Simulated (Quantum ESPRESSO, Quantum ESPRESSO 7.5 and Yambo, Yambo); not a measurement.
# A GW chain in Yambo: CaO (honeycomb monolayer)

Wanted: ground state, empty states, screening and self-energy for CaO (honeycomb monolayer).

Calculated with Quantum ESPRESSO 7.5 and Yambo 5.3.0; PBE and many-body steps on it, plane waves.

**1. The starting structure**

The cell holds 2 atoms: 1 Ca and 1 O. Its edges and angles: a = 3.770 Å, b = 3.770 Å, c = 14.000 Å, α = 90.0°, β = 90.0°, γ = 120.0°. Vacuum lies along c.

The structure was relaxed with PBE. The runs that relaxed it are not among those shown.

**2. Ground state**

This step: Quantum ESPRESSO 7.5; DFT, PBE, plane waves, norm-conserving pseudopotentials.

The ground-state density comes first.

Input file pw.in:

```
&control
  calculation = 'scf'
  prefix = 'x'
  outdir = 'o'
  pseudo_dir = 'pseudo'
/
&system
  ibrav = 0
  nat = 2
  ntyp = 2
  ecutwfc = 72.0
  nbnd = 13
  force_symmorphic = .true.
/
&electrons
  conv_thr = 1e-10
  electron_maxstep = 80
  mixing_beta = 0.5
/
ATOMIC_SPECIES
  Ca 40.078 Ca.upf
  O 15.999 O.upf
CELL_PARAMETERS angstrom
  3.7696741072 -0.0000000003 0.0000000000
  -1.8848370533 3.2646335410 0.0000000000
  0.0000000000 0.0000000000 14.0000000000
ATOMIC_POSITIONS crystal
  Ca 0.3333333333 0.6666666667 0.4999450504
  O 0.6666666667 0.3333333333 0.5000549496
K_POINTS automatic
  9 9 1 0 0 0
```

Started as:

```console
$ OMP_NUM_THREADS=1 mpirun -n 4 pw.x -nk 4 -in pw.in > pw.out
```

Log:

```text
Program PWSCF v.7.5 starts

     This program is part of the open-source Quantum ESPRESSO suite
     for quantum simulation of materials; please cite
         "P. Giannozzi et al., J. Phys.:Condens. Matter 21 395502 (2009);
         "P. Giannozzi et al., J. Phys.:Condens. Matter 29 465901 (2017);
         "P. Giannozzi et al., J. Chem. Phys. 152 154105 (2020);
     in publications or presentations arising from this work. More details at
     Message from routine setup:
     using ibrav=0 with symmetry is DISCOURAGED, use correct ibrav instead

     G-vector sticks info

     bravais-lattice index     =            0
     lattice parameter (alat)  =       7.1237  a.u.
     unit-cell volume          =    1162.6872 (a.u.)^3
     number of atoms/cell      =            2
     number of atomic types    =            2
     number of electrons       =        16.00
     number of Kohn-Sham states=           13
     kinetic-energy cutoff     =      72.0000  Ry
     charge density cutoff     =     288.0000  Ry
     scf convergence threshold =      1.0E-10
     mixing beta               =       0.5000
     number of iterations used =            8  plain     mixing
     Exchange-correlation= PBE
                           (   1   4   3   4   0   0   0)

     celldm(1)=   7.123652  celldm(2)=   0.000000  celldm(3)=   0.000000
     celldm(4)=   0.000000  celldm(5)=   0.000000  celldm(6)=   0.000000

     crystal axes: (cart. coord. in units of alat)
               a(1) = (   1.000000  -0.000000   0.000000 )
               a(2) = (  -0.500000   0.866025   0.000000 )
               a(3) = (   0.000000   0.000000   3.713849 )

     reciprocal axes: (cart. coord. in units 2 pi/alat)
               b(1) = (  1.000000  0.577350 -0.000000 )
               b(2) = (  0.000000  1.154701 -0.000000 )
               b(3) = ( -0.000000 -0.000000  0.269262 )
     Pseudo is Norm-conserving + core correction, Zval = 10.0
     Generated using ONCVPSP code by D. R. Hamann
     Using radial grid of 1766 points,  6 beta functions with:
     Pseudo is Norm-conserving + core correction, Zval =  6.0
     Generated using ONCVPSP code by D. R. Hamann
     Using radial grid of  936 points,  5 beta functions with:
     Ca               10.00    40.07800     Ca( 1.00)
     O                 6.00    15.99900     O ( 1.00)

      6 Sym. Ops. (no inversion) found

   Cartesian axes

     site n.     atom                  positions (alat units)
         1        Ca     tau(   1) = (   0.0000000   0.5773503   1.8567204  )
         2        O      tau(   2) = (   0.5000000   0.2886751   1.8571285  )

     number of k points=    12
                       cart. coord. in units 2pi/alat
        k(    1) = (   0.0000000   0.0000000   0.0000000), wk =   0.0246914
        k(    2) = (   0.0000000   0.1283001   0.0000000), wk =   0.1481481
        k(    3) = (   0.0000000   0.2566001   0.0000000), wk =   0.1481481
        k(    4) = (   0.0000000   0.3849002   0.0000000), wk =   0.1481481
        k(    5) = (   0.0000000   0.5132002   0.0000000), wk =   0.1481481
        k(    6) = (   0.1111111   0.1924501   0.0000000), wk =   0.1481481
        k(    7) = (   0.1111111   0.3207501   0.0000000), wk =   0.2962963
        k(    8) = (   0.1111111   0.4490502   0.0000000), wk =   0.2962963
        k(    9) = (   0.1111111   0.5773503   0.0000000), wk =   0.1481481
        k(   10) = (   0.2222222   0.3849002   0.0000000), wk =   0.1481481
        k(   11) = (   0.2222222   0.5132002   0.0000000), wk =   0.2962963
        k(   12) = (   0.3333333   0.5773503   0.0000000), wk =   0.0493827

     Dense  grid:    95969 G-vectors     FFT dimensions: (  40,  40, 144)

     Initial potential from superposition of free atoms

     starting charge      15.9951, renormalised to      16.0000
     Starting wfcs are    9 randomized atomic wfcs +    4 random wfcs

     per-process dynamical memory:    63.1 Mb

     Self-consistent Calculation

     iteration #  1     ecut=    72.00 Ry     beta= 0.50

     total energy              =    -110.35377486 Ry
     estimated scf accuracy    <       1.02386975 Ry

     iteration #  2     ecut=    72.00 Ry     beta= 0.50

     total energy              =    -110.55431140 Ry
     estimated scf accuracy    <       0.70471043 Ry

     iteration #  3     ecut=    72.00 Ry     beta= 0.50

     total energy              =    -110.68896523 Ry
     estimated scf accuracy    <       0.03233003 Ry

     iteration #  4     ecut=    72.00 Ry     beta= 0.50

     total energy              =    -110.69383198 Ry
     estimated scf accuracy    <       0.00176024 Ry

     iteration #  5     ecut=    72.00 Ry     beta= 0.50

     total energy              =    -110.69420929 Ry
     estimated scf accuracy    <       0.00009183 Ry

     iteration #  6     ecut=    72.00 Ry     beta= 0.50

     total energy              =    -110.69422666 Ry
     estimated scf accuracy    <       0.00001335 Ry

     iteration #  7     ecut=    72.00 Ry     beta= 0.50

     total energy              =    -110.69422885 Ry
     estimated scf accuracy    <       0.00000038 Ry

     iteration #  8     ecut=    72.00 Ry     beta= 0.50

     total energy              =    -110.69422907 Ry
     estimated scf accuracy    <       0.00000003 Ry

     iteration #  9     ecut=    72.00 Ry     beta= 0.50

     total energy              =    -110.69422907 Ry
     estimated scf accuracy    <          2.9E-09 Ry

     iteration # 10     ecut=    72.00 Ry     beta= 0.50

     End of self-consistent calculation

          k = 0.0000 0.0000 0.0000 ( 12023 PWs)   bands (ev):

   -40.1475 -21.4483 -21.0446 -21.0446 -17.0751  -3.2155  -3.2155  -2.7905
     0.1945   1.5099   1.9148   3.9863   4.1293

          k = 0.0000 0.1283 0.0000 ( 12043 PWs)   bands (ev):

   -40.1445 -21.4448 -21.1322 -21.0528 -16.9682  -3.2789  -3.1261  -2.7978
     0.3977   1.6526   2.0956   4.1116   4.3859

          k = 0.0000 0.2566 0.0000 ( 11997 PWs)   bands (ev):

   -40.1366 -21.4359 -21.3359 -21.0735 -16.7172  -3.3752  -2.8905  -2.8151
     0.9455   2.0750   2.6193   4.3890   4.9304

          k = 0.0000 0.3849 0.0000 ( 11982 PWs)   bands (ev):

     [... further k-points ...]

     highest occupied, lowest unoccupied level (ev):    -2.3907    0.1945

!    total energy              =    -110.69422908 Ry
     estimated scf accuracy    <          7.5E-11 Ry

     The total energy is the sum of the following terms:
     one-electron contribution =    -289.35649813 Ry
     hartree contribution      =     146.86840191 Ry
     xc contribution           =     -23.17075146 Ry
     ewald contribution        =      54.96461861 Ry

     convergence has been achieved in  10 iterations

     XML data file, charge density, pseudopotentials, collected wavefunctions

=------------------------------------------------------------------------------=
   JOB DONE.
=------------------------------------------------------------------------------=
```

It took 11 s on 4 MPI ranks of Arm Neoverse V1, shared host; peak memory 0.44 GiB; 43 s of CPU time.

This step gave:

```yaml
total_energy: -1506.0717 eV
gap: 2.585 eV
k_of_the_valence_top: 0.1111, 0.4444, 0
k_of_the_conduction_bottom: 0, 0, 0
least_direct_gap: 2.985 eV
```

The gap is indirect, with the least direct gap 0.40 eV higher.

**3. Bands along the symmetry lines**

Levels along a band path, at the cheap level, show where the edges lie and whether the meshes to come will hold them.

Input file pw.in:

```
&control
  calculation = 'bands'
  prefix = 'x'
  outdir = 'o'
  pseudo_dir = 'pseudo'
/
&system
  ibrav = 0
  nat = 2
  ntyp = 2
  ecutwfc = 72.0
  nbnd = 14
  force_symmorphic = .true.
/
&electrons
  conv_thr = 1e-9
  electron_maxstep = 80
  diago_full_acc = .true.
  diago_thr_init = 5e-6
/
ATOMIC_SPECIES
  Ca 40.078 Ca.upf
  O 15.999 O.upf
CELL_PARAMETERS angstrom
  3.7696741072 -0.0000000003 0.0000000000
  -1.8848370533 3.2646335410 0.0000000000
  0.0000000000 0.0000000000 14.0000000000
ATOMIC_POSITIONS crystal
  Ca 0.3333333333 0.6666666667 0.4999450504
  O 0.6666666667 0.3333333333 0.5000549496
K_POINTS crystal
  25
  0.00000000 0.00000000 0.00000000 1
  0.06250000 0.00000000 0.00000000 1
  0.12500000 0.00000000 0.00000000 1
  0.18750000 0.00000000 0.00000000 1
  0.25000000 0.00000000 0.00000000 1
  0.31250000 0.00000000 0.00000000 1
  0.37500000 0.00000000 0.00000000 1
  0.43750000 0.00000000 0.00000000 1
  0.50000000 0.00000000 0.00000000 1
  0.47916667 0.04166667 0.00000000 1
  0.45833333 0.08333333 0.00000000 1
  0.43750000 0.12500000 0.00000000 1
  0.41666666 0.16666666 0.00000000 1
  0.39583333 0.20833333 0.00000000 1
  0.37500000 0.25000000 0.00000000 1
  0.35416666 0.29166666 0.00000000 1
  0.33333333 0.33333333 0.00000000 1
  0.29166666 0.29166666 0.00000000 1
  0.25000000 0.25000000 0.00000000 1
  0.20833333 0.20833333 0.00000000 1
  0.16666666 0.16666666 0.00000000 1
  0.12500000 0.12500000 0.00000000 1
  0.08333333 0.08333333 0.00000000 1
  0.04166667 0.04166667 0.00000000 1
  0.00000000 0.00000000 0.00000000 1
```

Log:

```text
[banner, memory and clock lines left out]
Program PWSCF v.7.5 starts

     Atomic positions and unit cell read from directory:
     o/x.save/

     Message from routine setup:
     using ibrav=0 with symmetry is DISCOURAGED, use correct ibrav instead

     G-vector sticks info

     bravais-lattice index     =            0
     lattice parameter (alat)  =       7.1237  a.u.
     unit-cell volume          =    1162.6872 (a.u.)^3
     number of atoms/cell      =            2
     number of atomic types    =            2
     number of electrons       =        16.00
     number of Kohn-Sham states=           14
     kinetic-energy cutoff     =      72.0000  Ry
     charge density cutoff     =     288.0000  Ry
     Exchange-correlation= PBE
                           (   1   4   3   4   0   0   0)

     celldm(1)=   7.123652  celldm(2)=   0.000000  celldm(3)=   0.000000
     celldm(4)=   0.000000  celldm(5)=   0.000000  celldm(6)=   0.000000

     crystal axes: (cart. coord. in units of alat)
               a(1) = (   1.000000  -0.000000   0.000000 )
               a(2) = (  -0.500000   0.866025   0.000000 )
               a(3) = (   0.000000   0.000000   3.713849 )

     reciprocal axes: (cart. coord. in units 2 pi/alat)
               b(1) = (  1.000000  0.577350 -0.000000 )
               b(2) = (  0.000000  1.154701 -0.000000 )
               b(3) = ( -0.000000 -0.000000  0.269262 )
     Pseudo is Norm-conserving + core correction, Zval = 10.0
     Generated using ONCVPSP code by D. R. Hamann
     Using radial grid of 1766 points,  6 beta functions with:
     Pseudo is Norm-conserving + core correction, Zval =  6.0
     Generated using ONCVPSP code by D. R. Hamann
     Using radial grid of  936 points,  5 beta functions with:
     Ca               10.00    40.07800     Ca( 1.00)
     O                 6.00    15.99900     O ( 1.00)

      6 Sym. Ops. (no inversion) found

   Cartesian axes

     site n.     atom                  positions (alat units)
         1        Ca     tau(   1) = (   0.0000000   0.5773503   1.8567204  )
         2        O      tau(   2) = (   0.5000000   0.2886751   1.8571285  )

     number of k points=    25
                       cart. coord. in units 2pi/alat
        k(    1) = (   0.0000000   0.0000000   0.0000000), wk =   0.0800000
        k(    2) = (   0.0625000   0.0360844   0.0000000), wk =   0.0800000
        k(    3) = (   0.1250000   0.0721688   0.0000000), wk =   0.0800000
[...]
[... 13 further rows ...]
        k(   24) = (   0.0416667   0.0721688   0.0000000), wk =   0.0800000
        k(   25) = (   0.0000000   0.0000000   0.0000000), wk =   0.0800000

     Dense  grid:    95969 G-vectors     FFT dimensions: (  40,  40, 144)

     The potential is recalculated from file :
     o/x.save/charge-density

     Starting wfcs are    9 randomized atomic wfcs +    5 random wfcs

     Band Structure Calculation

     End of band structure calculation

          k = 0.0000 0.0000 0.0000 ( 12023 PWs)   bands (ev):

   -40.1476 -21.4484 -21.0446 -21.0446 -17.0750  -3.2155  -3.2155  -2.7905
     0.1945   1.5099   1.9148   3.9863   4.1293   4.7749

          k = 0.0625 0.0361 0.0000 ( 12041 PWs)   bands (ev):

   -40.1466 -21.4472 -21.0736 -21.0473 -17.0397  -3.2379  -3.1866  -2.7929
     0.2604   1.5551   1.9724   4.0271   4.2136   4.8104

          k = 0.1250 0.0722 0.0000 ( 12045 PWs)   bands (ev):

   -40.1437 -21.4440 -21.1536 -21.0549 -16.9419  -3.2924  -3.1032  -2.7996
     0.4495   1.6904   2.1430   4.1429   4.4491   4.9123

[...]
k = 0.0417 0.0722 0.0000 ( 12037 PWs)   bands (ev):

   -40.1463 -21.4468 -21.0830 -21.0483 -17.0282  -3.2448  -3.1772  -2.7936
     0.2820   1.5702   1.9915   4.0405   4.2410   4.8221

          k = 0.0000 0.0000 0.0000 ( 12023 PWs)   bands (ev):

   -40.1476 -21.4484 -21.0446 -21.0446 -17.0750  -3.2155  -3.2155  -2.7905
     0.1945   1.5099   1.9148   3.9863   4.1293   4.7743

     XML data file, pseudopotentials, collected wavefunctions
```

Wall time 12 s (4 MPI ranks); peak memory 0.35 GiB; 46 s of CPU time.

Numbers from this step:

```yaml
gap: 2.570 eV
k_of_the_valence_top: 0.5, 0, 0
k_of_the_conduction_bottom: 0, 0, 0
least_direct_gap: 2.985 eV
```

The gap is 2.570 eV, −0.015 eV from the run before at this level.

The electronic bands at the labelled points (eV, zero at the top of the highest filled band; v1 is the highest filled band, c1 the lowest empty one):

```tsv
point	v4	v3	v2	v1	c1	c2	c3	c4
Γ	-14.70	-0.84	-0.84	-0.41	2.57	3.89	4.29	6.36
halfway	-14.27	-1.01	-0.44	-0.44	3.50	4.60	5.18	6.82
M	-13.91	-0.96	-0.47	0.00	5.23	5.84	5.93	6.98
halfway	-13.86	-0.84	-0.46	-0.03	5.29	5.58	5.80	7.24
K	-13.80	-0.69	-0.45	-0.08	5.27	5.40	5.80	7.61
halfway	-14.17	-1.00	-0.45	-0.35	3.77	4.81	5.46	6.65
Γ	-14.70	-0.84	-0.84	-0.41	2.57	3.89	4.29	6.36
```

The electronic bands as a text plot (rows in eV, shown from -8.0 to 6.5 only):

```
    6.2 |++++          +++++++++              ++++++         ++++
    5.6 |            ++++++++++++++++++++++++++++   +++
    5.0 |      ++++++++   ++++++++++  ++++++++++++++++++++
    4.4 |++++++++++++  +++                       +++   ++++++++++
    3.8 |++++++   +++++                             +++      ++++
    3.2 |      +++                                     ++++++
    2.6 |++++++                                              ++++
    2.0 |
    1.4 |
    0.8 |
    0.2 |              **************************
   -0.4 |********************************************************
   -1.0 |*****************************        *******************
   -1.7 |
   -2.3 |
   -2.9 |
   -3.5 |
   -4.1 |
   -4.7 |
   -5.3 |
   -5.9 |
   -6.5 |
   -7.1 |
   -7.7 |
         Γ                   M           K                      Γ
```

**4. Empty states on the mesh, 6×6×1 mesh, 459 bands**

The sums over transitions need many empty states on a uniform mesh; this step solves for them.

Input file pw.in:

```
&control
  calculation = 'nscf'
  prefix = 'x'
  outdir = 'o'
  pseudo_dir = 'pseudo'
/
&system
  ibrav = 0
  nat = 2
  ntyp = 2
  ecutwfc = 72.0
  nbnd = 459
  force_symmorphic = .true.
/
&electrons
  conv_thr = 1e-9
  electron_maxstep = 80
  diago_full_acc = .true.
  diago_thr_init = 5e-6
/
ATOMIC_SPECIES
  Ca 40.078 Ca.upf
  O 15.999 O.upf
CELL_PARAMETERS angstrom
  3.7696741072 -0.0000000003 0.0000000000
  -1.8848370533 3.2646335410 0.0000000000
  0.0000000000 0.0000000000 14.0000000000
ATOMIC_POSITIONS crystal
  Ca 0.3333333333 0.6666666667 0.4999450504
  O 0.6666666667 0.3333333333 0.5000549496
K_POINTS automatic
  6 6 1 0 0 0
```

Log:

```text
[banner, memory and clock lines left out]
Program PWSCF v.7.5 starts

     Atomic positions and unit cell read from directory:
     o/x.save/

     Message from routine setup:
     using ibrav=0 with symmetry is DISCOURAGED, use correct ibrav instead

     G-vector sticks info

     bravais-lattice index     =            0
     lattice parameter (alat)  =       7.1237  a.u.
     unit-cell volume          =    1162.6872 (a.u.)^3
     number of atoms/cell      =            2
     number of atomic types    =            2
     number of electrons       =        16.00
     number of Kohn-Sham states=          459
     kinetic-energy cutoff     =      72.0000  Ry
     charge density cutoff     =     288.0000  Ry
     Exchange-correlation= PBE
                           (   1   4   3   4   0   0   0)

     celldm(1)=   7.123652  celldm(2)=   0.000000  celldm(3)=   0.000000
     celldm(4)=   0.000000  celldm(5)=   0.000000  celldm(6)=   0.000000

     crystal axes: (cart. coord. in units of alat)
               a(1) = (   1.000000  -0.000000   0.000000 )
               a(2) = (  -0.500000   0.866025   0.000000 )
               a(3) = (   0.000000   0.000000   3.713849 )

     reciprocal axes: (cart. coord. in units 2 pi/alat)
               b(1) = (  1.000000  0.577350 -0.000000 )
               b(2) = (  0.000000  1.154701 -0.000000 )
               b(3) = ( -0.000000 -0.000000  0.269262 )
     Pseudo is Norm-conserving + core correction, Zval = 10.0
     Generated using ONCVPSP code by D. R. Hamann
     Using radial grid of 1766 points,  6 beta functions with:
     Pseudo is Norm-conserving + core correction, Zval =  6.0
     Generated using ONCVPSP code by D. R. Hamann
     Using radial grid of  936 points,  5 beta functions with:
     Ca               10.00    40.07800     Ca( 1.00)
     O                 6.00    15.99900     O ( 1.00)

      6 Sym. Ops. (no inversion) found

   Cartesian axes

     site n.     atom                  positions (alat units)
         1        Ca     tau(   1) = (   0.0000000   0.5773503   1.8567204  )
         2        O      tau(   2) = (   0.5000000   0.2886751   1.8571285  )

     number of k points=     7
                       cart. coord. in units 2pi/alat
        k(    1) = (   0.0000000   0.0000000   0.0000000), wk =   0.0555556
        k(    2) = (   0.0000000   0.1924501   0.0000000), wk =   0.3333333
        k(    3) = (   0.0000000   0.3849002   0.0000000), wk =   0.3333333
        k(    4) = (  -0.0000000  -0.5773503   0.0000000), wk =   0.1666667
        k(    5) = (   0.1666667   0.2886751   0.0000000), wk =   0.3333333
        k(    6) = (   0.1666667   0.4811252   0.0000000), wk =   0.6666667
        k(    7) = (   0.3333333   0.5773503   0.0000000), wk =   0.1111111

     Dense  grid:    95969 G-vectors     FFT dimensions: (  40,  40, 144)

     The potential is recalculated from file :
     o/x.save/charge-density

     Starting wfcs are    9 randomized atomic wfcs +  450 random wfcs

     Band Structure Calculation

     End of band structure calculation

          k = 0.0000 0.0000 0.0000 ( 12023 PWs)   bands (ev):

   -40.1476 -21.4484 -21.0446 -21.0446 -17.0750  -3.2155  -3.2155  -2.7905
     0.1945   1.5099   1.9148   3.9863   4.1293   4.7743   5.1004   5.1004
     7.6771   7.6771   7.8237   8.5027  12.9484  12.9795  13.7426  13.7426
[...]
[... 46 further rows ...]
[...]
105.4746 105.6118 105.6118

          k = 0.0000 0.1925 0.0000 ( 12029 PWs)   bands (ev):

[...]
[... 46 further rows ...]
[...]
108.6659 108.6775 109.0399

          k = 0.0000 0.3849 0.0000 ( 11982 PWs)   bands (ev):

[...]
29.1454  29.1953  29.4399  30.1828  30.3375  30.4563  30.4761  30.7088
     [... 46 further rows ...]
   106.6066 106.6571 106.7975 107.1056 107.1304 107.3246 107.3262 107.5078
   107.6797 107.7537 108.1115

          k =-0.0000-0.5774 0.0000 ( 11970 PWs)   bands (ev):

     [... further k-points ...]

     highest occupied, lowest unoccupied level (ev):    -2.3760    0.1945

     XML data file, pseudopotentials, collected wavefunctions
```

Elapsed: 3.1 min, on 4 MPI ranks; peak memory 2.1 GiB.

This step gave:

- gap: 2.570 eV
- k of the valence top: 0, -0.5, 0
- k of the conduction bottom: 0, 0, 0
- least direct gap: 2.985 eV
- k points computed: 7
- lowest point of the top converged band, above the valence top: 107.9878 eV

On this mesh the gap is 2.570 eV.

(Continued in part 2 of 2.)

[Paths, hosts, dates, memory and timing lines, banners, echoed tables and standing remarks are left out of the program output.]

[Logs are printed without paths, hosts, clocks, repeated set-up lines and the standing remarks that a program may print on its own settings, such as how far it seeks lower states.]

[Runs of the session that timed out or met a known fault of the program may be left out.]

[Hosts, paths, dates, database ids (printed as entryN), source tags and the programs' standing remarks are cut or masked in the printed files.]
